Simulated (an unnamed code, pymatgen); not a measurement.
## CdBrCl: calculated diffraction lines

Space group P4/nmm (no. 129, origin choice 1), a = 5.1640 Å, c = 6.3165 Å.

| site | atom | x | y | z |
| --- | --- | --- | --- | --- |
| 2c | Cd | 0 | 1/2 | 0.7924 |
| 2a | Br | 1/2 | 1/2 | 0 |
| 2c | Cl | 0 | 1/2 | 0.4165 |

A made-up structure: cell and coordinates come from a PBE relaxation of a made-up starting structure.

Q: Which lines appear with X-rays of λ = 0.7749 Å between 1° and 35°, and how strong are they (the 25 strongest lines; isotropic B of 0.36 Å² (Cd), 0.43 Å² (Br) and 0.68 Å² (Cl))?

| 2θ (°) | d (Å) | I | hkl |
| --- | --- | --- | --- |
| 7.033 | 6.3165 | 50.2 | 001 |
| 11.123 | 3.9980 | 94.8 | 101 |
| 12.182 | 3.6515 | 22.1 | 110 |
| 14.080 | 3.1613 | 44.2 | 111 |
| 16.536 | 2.6943 | 33.2 | 102 |
| 17.261 | 2.5820 | 100.0 | 200 |
| 18.659 | 2.3900 | 20.2 | 201 |
| 18.669 | 2.3887 | 80.2 | 112 |
| 20.580 | 2.1690 | 40.3 | 211 |
| 22.925 | 1.9497 | 21.3 | 103 |
| 23.991 | 1.8642 | 21.9 | 212 |
| 24.504 | 1.8258 | 35.7 | 220 |
| 24.528 | 1.8240 | 36.5 | 113 |
| 25.524 | 1.7540 | 8.5 | 221 |
| 26.982 | 1.6608 | 9.0 | 301 |
| 28.371 | 1.5810 | 10.8 | 311 |
| 28.839 | 1.5559 | 20.3 | 213 |
| 29.707 | 1.5114 | 5.4 | 302 |
| 30.984 | 1.4506 | 35.1 | 312 |
| 32.209 | 1.3968 | 10.1 | 321 |
| 33.429 | 1.3472 | 7.4 | 204 |
| 33.804 | 1.3327 | 5.9 | 303 |
| 34.560 | 1.3044 | 6.4 | 322 |
| 34.929 | 1.2910 | 11.1 | 400 |
| 34.946 | 1.2904 | 23.1 | 313 |

The strongest lines are 200 at 17.26°, 101 at 11.12° and 112 at 18.67°. These are simulated lines (pymatgen; kinematic powder X-ray diffraction, neutral independent atoms without anomalous dispersion, Lorentz-polarisation factor of an unpolarised beam without monochromator).

Intensity goes as |F|² × multiplicity × Lorentz-polarisation factor, with F = Σ f exp(−B s²) × Σ exp 2πi(hx + ky + lz) over the elements, s = sin θ/λ (f in electrons):

| hkl | s (Å⁻¹) | Cd: f·T × phase sum | Br: f·T × phase sum | Cl: f·T × phase sum | abs F | m | LP | I |
| --- | --- | --- | --- | --- | --- | --- | --- | --- |
| 200 | 0.194 | 38.80 × (2.00) | 27.59 × (2.00) | 11.88 × (2.00) | 156.6 | 4 | 85.9 | 100.0 |
| 221 | 0.285 | 33.03 × (0.53) | 23.53 × (2.00) | 9.32 × (-1.73) | 48.3 | 8 | 38.1 | 8.5 |
| 101 | 0.125 | 43.14 × (0.00-1.93i) | 31.08 × (0.00) | 14.28 × (0.00+1.00i) | 68.9 | 8 | 210.0 | 94.8 |

For 200, |F| is 100 % of what all atoms in phase would give; for 221 it is 37 %.

Q: Which lines appear with Cu Kα (mean) X-rays, λ = 1.54184 Å between 5° and 60°, and how strong are they (lines of intensity 0.5 or more; no thermal factor)?

| 2θ (°) | d (Å) | I | hkl |
| --- | --- | --- | --- |
| 14.021 | 6.3165 | 52.9 | 001 |
| 22.236 | 3.9980 | 98.0 | 101 |
| 24.376 | 3.6515 | 22.8 | 110 |
| 28.229 | 3.1613 | 45.4 | 111 |
| 33.253 | 2.6943 | 33.4 | 102 |
| 34.744 | 2.5820 | 100.0 | 200 |
| 37.635 | 2.3900 | 19.8 | 201 |
| 37.656 | 2.3887 | 78.9 | 112 |
| 41.639 | 2.1690 | 38.8 | 211 |
| 46.583 | 1.9497 | 20.5 | 103 |
| 48.855 | 1.8642 | 20.9 | 212 |
| 49.953 | 1.8258 | 33.9 | 220 |
| 50.004 | 1.8240 | 34.4 | 113 |
| 52.148 | 1.7540 | 7.8 | 221 |
| 55.316 | 1.6608 | 8.2 | 301 |
| 56.340 | 1.6330 | 3.7 | 310 |
| 58.367 | 1.5810 | 10.2 | 311 |
| 58.444 | 1.5791 | 2.9 | 004 |
| 59.402 | 1.5559 | 18.8 | 213 |

The strongest lines are 200 at 34.74°, 101 at 22.24° and 112 at 37.66°. These are simulated lines (pymatgen; kinematic powder X-ray diffraction, neutral independent atoms without anomalous dispersion, Lorentz-polarisation factor of an unpolarised beam without monochromator).

Measured cost of the runs behind these results (CdBrCl), all on 4 threads of Arm Neoverse V1, shared host:

| program | run | level | atoms | k-mesh | cutoff | runs | wall time |
| --- | --- | --- | --- | --- | --- | --- | --- |
| pymatgen | X-ray powder pattern | – | – | – | – | 2 | 1.6 to 1.7 s each |
| unnamed code | cell relaxation | PBE | 6 | 7×7×3 | 420 eV | 1 | 32 s |

[A formula made up here can match a known compound.]
